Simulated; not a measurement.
**What W2CO2 monolayer distorts into**

Which phase does W2CO2 monolayer fall into along its unstable mode, and how much energy does it gain?

Main program and level: unnamed code; DFT PBE, scalar-relativistic, plane waves, PAW.

This is a report of a sequence of runs, with most program output left out.

## 1. The structure

The cell holds 5 atoms: 1 C, 2 W and 2 O. Its edges and angles: a = 3.113 Å, b = 3.113 Å, c = 32.600 Å, α = 90.0°, β = 90.0°, γ = 120.0°. Vacuum lies along c.

## 2. Response at finite wavevector

The cell comes from relaxations at this level that are not shown. Stability and thermal properties need the whole zone. Linear response on a 4×4×1 q mesh gives force constants as far as a supercell of that size would.

File input.yaml:

```yaml
crystal:
  lattice:
    - [3.112564471, 0.0, 0.0]
    - [-1.5562822355, 2.6955599028, 0.0]
    - [0.0, 0.0, 32.6]
  atoms:
    - { symbol: C, position: [0.0, 0.0, 0.3067484663] }
    - { symbol: W, position: [0.3333333333, 0.6666666667, 0.3406255946] }
    - { symbol: W, position: [0.6666666667, 0.3333333333, 0.2728713379] }
    - { symbol: O, position: [0.6666666667, 0.3333333333, 0.3754018262] }
    - { symbol: O, position: [0.3333333333, 0.6666666667, 0.2380951064] }
  periodic: [true, true, false]
kpoints:
  mp_grid: { grid: [20, 20, 1] }
hamiltonian:
  xc: pbe
scf:
  occupations: { method: methfessel_paxton, width: 0.15 }
output:
  eigenvalues: true
phonons:
  method: dfpt
  qmesh: [4, 4, 1]
  temperatures: { t_max: 1000, t_step: 50 }
  qpath:
    path:
      - [0.0, 0.0, 0.0]
      - [0.5, 0.0, 0.0]
      - [0.33333333, 0.33333333, 0.0]
      - [0.0, 0.0, 0.0]
    npoints: 10
```

Started as:

```bash
$ dft run input.yaml --threads 8 --pin off --max-ram 14336MiB --backend cpu --events-out ev --progress --plain --runs-dir out
```

Elapsed: 15 min, on 8 threads of Arm Neoverse V2, shared host; peak memory 5.7 GiB.

This step gave:

- gap on the k-mesh: 0 eV
- sum-rule residual before enforcement: 3.14e-5 eV/Å²
- lowest frequency on the path: -132.8 cm⁻¹
- point group: -3m
- highest frequency on the path or at a solved wavevector: 787.6 cm⁻¹
- area per atom: 1.678 Å²
- highest optical mode at the zone centre (no LO-TO term): 777.4 cm⁻¹
- lowest optical zone-centre mode: 129.3 cm⁻¹
- lowest mode on the q mesh (acoustic modes at Γ apart): -131.8 cm⁻¹

Frequencies (cm⁻¹) solved at each irreducible wavevector; negative means imaginary. Frequencies by wavevector, by row:

| q in reciprocal lattice units | star | mode 1 | mode 2 | mode 3 | mode 4 | mode 13 | mode 14 | mode 15 |
| --- | --- | --- | --- | --- | --- | --- | --- | --- |
| 0 0 0 | 1 | 0 | 0 | 0 | 129.3 | 636 | 777.4 | 777.4 |
| 0 0.25 0 | 6 | -65.1 | -52.5 | 66.7 | 104.6 | 645.5 | 778.3 | 781.1 |
| 0 -0.5 0 | 3 | -89.6 | -81.5 | 91.5 | 118.2 | 647.6 | 762.8 | 770.1 |
| 0.25 0.25 0 | 6 | -131.8 | -48.2 | 60.9 | 113.7 | 639.7 | 766.4 | 787 |

Interpolated from a 4×4×1 q mesh. Phonon branches along the path, in cm⁻¹:

| point | branch 1 | branch 2 | branch 3 | branch 4 | branch 12 | branch 13 | branch 14 | branch 15 |
| --- | --- | --- | --- | --- | --- | --- | --- | --- |
| Γ | 0 | 0 | 0 | 129 | 533 | 636 | 777 | 777 |
| halfway | -65 | -52 | 67 | 105 | 504 | 645 | 778 | 781 |
| M | -90 | -82 | 92 | 118 | 477 | 648 | 763 | 770 |
| halfway | -107 | -84 | 72 | 122 | 470 | 641 | 767 | 779 |
| K | -80 | -80 | -69 | 136 | 465 | 634 | 778 | 778 |
| halfway | -110 | 49 | 52 | 101 | 490 | 645 | 774 | 786 |
| Γ | 0 | 0 | 0 | 129 | 533 | 636 | 777 | 777 |

Symmetry leaves 4 wavevectors to solve. The lowest mode among them, the acoustic zeros apart, lies at q = (0.25, 0.25, 0) and is imaginary, 131.8i cm⁻¹, so the energy falls along it.

## 3. The mode frozen in, largest atomic shift 0 Å

The mode followed lies at q = (0, -0.5, 0) with frequency 81.5i cm⁻¹, one of the unstable modes though not the softest. At small amplitude the distorted cell has space group no. 13 by a symmetry search on the positions. The undistorted cell that holds it gives the zero of energy on the same k mesh.

System of this step: W2CO2 monolayer. The cell holds 10 atoms: 2 C, 4 W and 4 O. Cell: a = 3.113 Å, b = 5.391 Å, c = 32.600 Å, α = 90.0°, β = 90.0°, γ = 90.0°. It derives from W2CO2. Vacuum lies along c.

File input.yaml:

```yaml
crystal:
  lattice:
    - [3.112564471, 0.0, 0.0]
    - [0.0, 5.3911198055, 0.0]
    - [0.0, 0.0, 32.6]
  atoms:
    - { symbol: C, position: [0.0, 0.0, 0.3067484663] }
    - { symbol: C, position: [0.5, 0.5, 0.3067484663] }
    - { symbol: W, position: [0.0, 0.3333333333, 0.3406255946] }
    - { symbol: W, position: [0.5, 0.8333333333, 0.3406255946] }
    - { symbol: W, position: [0.5, 0.1666666667, 0.2728713379] }
    - { symbol: W, position: [0.0, 0.6666666667, 0.2728713379] }
    - { symbol: O, position: [0.5, 0.1666666667, 0.3754018262] }
    - { symbol: O, position: [0.0, 0.6666666667, 0.3754018262] }
    - { symbol: O, position: [0.0, 0.3333333333, 0.2380951064] }
    - { symbol: O, position: [0.5, 0.8333333333, 0.2380951064] }
  periodic: [true, true, false]
kpoints:
  mp_grid: { grid: [12, 8, 1] }
hamiltonian:
  xc: pbe
scf:
  occupations: { method: methfessel_paxton, width: 0.15 }
output:
  forces: true
  stress: true
  eigenvalues: true
```

Wall time 9 s (8 threads); peak memory 2.1 GiB; 69 s of CPU time.

Numbers from this step:

| Quantity | Value |
| --- | --- |
| energy from the undistorted cell | 0 meV/atom |

## 4. The mode frozen in, largest atomic shift 0.08 Å

The atoms are moved along the unstable eigenvector, the largest shift by 0.08 Å, with the cell fixed.

File input.yaml:

```yaml
crystal:
  lattice:
    - [3.112564471, 0.0, 0.0]
    - [0.0, 5.3911198055, 0.0]
    - [0.0, 0.0, 32.6]
  atoms:
    - { symbol: C, position: [-0.0257022789, 0.0, 0.3067484663] }
    - { symbol: C, position: [0.5257022789, 0.5, 0.3067484663] }
    - { symbol: W, position: [0.0227705809, 0.3333333333, 0.3406255946] }
    - { symbol: W, position: [0.4772294191, 0.8333333333, 0.3406255946] }
    - { symbol: W, position: [0.4772294191, 0.1666666667, 0.2728713379] }
    - { symbol: W, position: [0.0227705809, 0.6666666667, 0.2728713379] }
    - { symbol: O, position: [0.5087592079, 0.1666666667, 0.3754018262] }
    - { symbol: O, position: [-0.0087592079, 0.6666666667, 0.3754018262] }
    - { symbol: O, position: [-0.0087592079, 0.3333333333, 0.2380951064] }
    - { symbol: O, position: [0.5087592079, 0.8333333333, 0.2380951064] }
  periodic: [true, true, false]
kpoints:
  mp_grid: { grid: [12, 8, 1] }
hamiltonian:
  xc: pbe
scf:
  occupations: { method: methfessel_paxton, width: 0.15 }
output:
  forces: true
  stress: true
  eigenvalues: true
```

The job ended after 8.8 s (8 threads; peak memory 2.1 GiB).

This step gave:

* energy from the undistorted cell: -3.255 meV/atom

The energy, extrapolated to zero smearing, is -3.25 meV/atom against the undistorted cell.

## 5. Energy along the mode, all amplitudes (two of the runs are shown above)

An imaginary frequency means negative curvature, so the energy should fall and then rise again as anharmonic terms take over.

Numbers from this step:

- depth at the lowest point sampled: 3.255 meV/atom
- largest atomic shift at that point: 0.08 Å

Table of energy from the parent by largest atomic shift:

| largest atomic shift (Å) | energy from the parent (meV/atom) |
| --- | --- |
| 0.0000 | 0 |
| 0.0400 | -0.983 |
| 0.0800 | -3.25 |
| 0.1400 | -2.27 |
| 0.2200 | 19.0 |

Displacement at unit largest shift by atom:

| atom | x (Å) | y (Å) | z (Å) | size |
| --- | --- | --- | --- | --- |
| C1 | -1.00 | 0.00 | 0.00 | 1.00 |
| C2 | 1.00 | 0.00 | 0.00 | 1.00 |
| W3 | 0.89 | 0.00 | 0.00 | 0.89 |
| W4 | -0.89 | 0.00 | 0.00 | 0.89 |
| W5 | -0.89 | 0.00 | 0.00 | 0.89 |
| W6 | 0.89 | 0.00 | 0.00 | 0.89 |
| O7 | 0.34 | 0.00 | 0.00 | 0.34 |
| O8 | -0.34 | 0.00 | 0.00 | 0.34 |
| O9 | -0.34 | 0.00 | 0.00 | 0.34 |
| O10 | 0.34 | 0.00 | 0.00 | 0.34 |

The lowest of the steps tried is at 0.08 Å, 3.25 meV/atom below the parent; the bottom of the well need not coincide with a step.

## 6. Relaxation from the frozen mode

Starting from the lowest point found, all atoms and the cell are let go, so that strain and other modes of the same symmetry can join in.

Edit input.yaml of step 4 so:

```diff
@@ -27 +27,10 @@
   eigenvalues: true
+  write_density: true
+  write_potential: true
+  elf: true
+  volumetric_format: npy
+relax:
+  adjacent_minimum: "off"
+  f_tol: 0.002
+  max_steps: 120
+  cell: { stress_2d_tol: 0.005 }
```

Elapsed: 3.6 min, on 8 threads; peak memory 2.2 GiB; 28 min of CPU time.

The steps of the relaxation:

| step | energy less that of the first step (eV) | largest force component (eV/Å) | volume (Å³) |
| --- | --- | --- | --- |
| 1 | 0.0000 | 0.1689 | 547.03 |
| 2 | -0.0115 | 0.1079 | 547.95 |
| 3 | -0.0286 | 0.3015 | 550.18 |
| 4 | -0.0477 | 0.2081 | 549.69 |
| 5 | -0.0630 | 0.1196 | 551.05 |
| 6 | -0.0658 | 0.1045 | 550.64 |
| 7 | -0.0666 | 0.0259 | 551.59 |
| 8 | -0.0676 | 0.0170 | 550.48 |
| 9 | -0.0673 | 0.0035 | 551.05 |
| 10 | -0.0673 | 0.0033 | 551.06 |
| 11 | -0.0673 | 0.0032 | 551.06 |
| 12 | -0.0673 | 0.0004 | 551.06 |
| 13* | -0.0771 | 0.0006 | 551.06 |
| 14 | -0.0774 | 0.0071 | 551.29 |
| 15 | -0.0773 | 0.0129 | 551.53 |
| 16 | -0.0774 | 0.0033 | 551.41 |
| 17 | -0.0774 | 0.0012 | 551.53 |
| 18 | -0.0774 | 0.0005 | 551.47 |
| 19* | -0.0778 | 0.0006 | 551.47 |
| 20 | -0.0778 | 0.0003 | 551.48 |
| 21* | -0.0778 | 0.0003 | 551.48 |

Relaxation steps marked * repeat the geometry before them on a plane-wave basis chosen anew for their cell, so energy and pressure can jump there.

Forces are held to the 4 operations that the run works with; a distortion that breaks them can't arise in this run.

| cell as run | before | after | change |
| --- | --- | --- | --- |
| a (Å) | 3.113 | 3.244 | +4.2 % |
| b (Å) | 5.391 | 5.214 | -3.3 % |

The atoms that moved most (Å, along periodic axes as changes of fractional coordinates times the final cell, across vacuum about the mean position):

| atom | dx | dy | dz | length |
| --- | --- | --- | --- | --- |
| W3 | 0.064 | 0.028 | 0.000 | 0.070 |
| W6 | 0.064 | -0.028 | 0.000 | 0.070 |
| W5 | -0.064 | -0.028 | 0.000 | 0.070 |
| W4 | -0.064 | 0.028 | 0.000 | 0.070 |
| C2 | 0.054 | 0.000 | 0.000 | 0.054 |
| C1 | -0.054 | 0.000 | 0.000 | 0.054 |
| O8 | -0.027 | 0.036 | -0.019 | 0.049 |
| O10 | 0.027 | -0.036 | 0.019 | 0.049 |

Final coordinates:

```xyz
10
Lattice="3.2445 0.0000 0.0000 0.0000 5.2140 0.0000 0.0000 0.0000 32.6000" Properties=species:S:1:pos:R:3
C    -0.1374    0.0000   10.0000
C     1.7596    2.6070   10.0000
W     0.1377    1.7660   11.1043
W     1.4846    4.3730   11.1043
W     1.4846    0.8409    8.8957
W     0.1377    3.4479    8.8957
O     1.6779    0.9045   12.2186
O    -0.0557    3.5115   12.2186
O    -0.0557    1.7025    7.7814
O     1.6779    4.3095    7.7814
```

Numbers from this step:

* area per atom: 1.692 Å²

Valence density in the bc plane at fractional x = 0.517, with atoms of C and W and O within 0.2 Å of it. It is the smooth field of the valence electrons, not physical close to the nuclei.

Ten steps, logarithmic in the rise over the least value, from '_' (0.0 e/Å³) to '@' (4.4 e/Å³), each cell a mean:
```
____________________________
____________________________
____________________________
____________________________
____________________________
____________________________
____________________________
____________________________
____________________________
____________________________
____________________________
____________________________
____________________________
____________________________
==##@@%%++--..__......::::::
**##%%##++========++%%@@@@%%
++******++**######****####**
##@@@@@@##++========**####**
==------::......::==##@@@@**
____________________________
____________________________
____________________________
____________________________
____________________________
```
Columns run along b (5.2 Å), rows up along c (32.6 Å). Atoms in or near the plane, at fractional coordinates: C at (0.50, 0.31), W at (0.84, 0.34), W at (0.16, 0.27), O at (0.17, 0.37), O at (0.83, 0.24).

Electrostatic potential energy in the bc plane at fractional x = 0.517, with atoms of C and W and O within 0.2 Å of it. With pseudopotentials it is smooth inside the atoms' cores, unlike the true potential.

Values in eV, 24 rows by 14 columns, each cell a mean:
```
  0   0   0   0   0   0   0   0   0   0   0   0   0   0
  0   0   0   0   0   0   0   0   0   0   0   0   0   0
  0   0   0   0   0   0   0   0   0   0   0   0   0   0
  0   0   0   0   0   0   0   0   0   0   0   0   0   0
  0   0   0   0   0   0   0   0   0   0   0   0   0   0
  0   0   0   0   0   0   0   0   0   0   0   0   0   0
  0   0   0   0   0   0   0   0   0   0   0   0   0   0
  0   0   0   0   0   0   0   0   0   0   0   0   0   0
  0   0   0   0   0   0   0   0   0   0   0   0   0   0
  0   0   0   0   0   0   0   0   0   0   0   0   0   0
  0   0   0   0   0   0   0   0   0   0   0   0   0   0
  0   0   0   0   0   0   0   0   0   0   0   0   0   0
  0   0   0   0   0   0   0   0   0   0   0   0   0   0
  0   0   0   0   0   0   0   0   0   0   0   0   0   0
 -4 -17 -24 -21  -7  -2  -1  -2  -2  -3  -4  -5  -5  -4
-20 -18 -22 -19 -10  -6  -6  -6  -9 -20 -38 -43 -43 -38
-15 -18 -20 -17 -13 -19 -37 -40 -30 -15 -19 -24 -24 -20
-33 -44 -46 -44 -33 -14  -9  -8  -7  -7 -11 -16 -16 -15
 -5  -7  -9  -7  -5  -3  -2  -2  -2  -4 -19 -30 -28 -13
  0   0   0   0   0   0   0   0   0   0   0   0   0   0
  0   0   0   0   0   0   0   0   0   0   0   0   0   0
  0   0   0   0   0   0   0   0   0   0   0   0   0   0
  0   0   0   0   0   0   0   0   0   0   0   0   0   0
  0   0   0   0   0   0   0   0   0   0   0   0   0   0
```
Columns run along b (5.2 Å; values clipped at the 3rd and 97th percentile), rows up along c (32.6 Å). Atoms in or near the plane, at fractional coordinates: C at (0.50, 0.31), W at (0.84, 0.34), W at (0.16, 0.27), O at (0.17, 0.37), O at (0.83, 0.24).

ELF in the bc plane at fractional x = 0.517, with atoms of C and W and O within 0.2 Å of it. It is the smooth field of the valence electrons, not physical close to the nuclei.

Ten even steps from '_' (0.00) to '@' (0.76), each cell a mean:
```
____________________________
____________________________
____________________________
____________________________
____________________________
____________________________
____________________________
____________________________
____________________________
____________________________
____________________________
____________________________
____________________________
__......____________________
##@@@@@@%%--______________::
==******++----==----********
======--++%%##++%%##====++++
++%%**%%++--++++====++++++==
++......________..##@@@@@@@@
____________________::::::..
____________________________
____________________________
____________________________
____________________________
```
Columns run along b (5.2 Å), rows up along c (32.6 Å). Atoms in or near the plane, at fractional coordinates: C at (0.50, 0.31), W at (0.84, 0.34), W at (0.16, 0.27), O at (0.17, 0.37), O at (0.83, 0.24).

The distorted start has space group P2/c; the relaxation ends in P2/c.

## 7. The phases reached

The phases reached along the modes that were followed are set side by side.

Energies are those of the first relaxation, on the mesh of the frozen mode; space group, volume and gap are those of the last relaxation. Phases, by row:

| mode frozen in | space group | energy from parent (meV/atom) | volume (Å³/atom) | gap on mesh (eV) | lowest zone-centre optical mode (cm⁻¹) | largest shift (Å) |
| --- | --- | --- | --- | --- | --- | --- |
| parent | P-3m1 | 0 | 54.7 | 0 | – | – |
| q = (0, -0.5, 0), 90i cm⁻¹ | P2_1/m | -24.5 | 50.59 | 0 | – | 0.454 |
| q = (0, -0.5, 0), 82i cm⁻¹ | P2/c | -10.98 | 55.15 | 0 | – | 0.14 |

## 8. Results

| Item | Value |
| --- | --- |
| unstable mode of the parent | q = (0, -0.5, 0), 82i cm⁻¹ |
| depth at the lowest point sampled | 3.25 meV/atom |
| largest atomic shift at that point | 0.08 Å |
| space group reached (within 0.01 Å) | P2/c |
| energy gained over the parent (first relaxation, on the mesh of the frozen mode) | 11.0 meV/atom |
| area per atom, phase reached | 1.69 Å² |

Along this mode the structure falls into P2/c, 11.0 meV/atom below the parent. At the parent's cell the well is 3.255 meV/atom deep on the steps tried, with its lowest point at a shift of 0.08 Å. Relaxing atoms and cell changes the gain by +7.72 meV/atom against the lowest step (energies at zero smearing). Most of the total comes from this relaxation. The modes of the phase reached were not computed on this path. Of the 2 patterns followed to their end from this parent, this one ends 13.5 meV/atom above the lowest, P2_1/m. Each path keeps the symmetry of its pattern, so a lower phase may lie along a pattern not tried. With no gap, or one that is small against the smearing, the frequencies hang on the k mesh and the smearing, most of all near Kohn anomalies. In a sheet or slab the interpolated bending branch near Γ is rough, since the rotational sum rule isn't imposed. Spin-orbit coupling is left out, which can matter for the heavy elements here. The starting cell was built on a prototype and not taken from a measurement.

[Logs are printed without paths, hosts, clocks, repeated set-up lines and the standing remarks that a program may print on its own settings, such as how far it seeks lower states.]

[Hosts, paths, dates, database ids (printed as entryN), source tags and the programs' standing remarks are cut or masked in the printed files.]
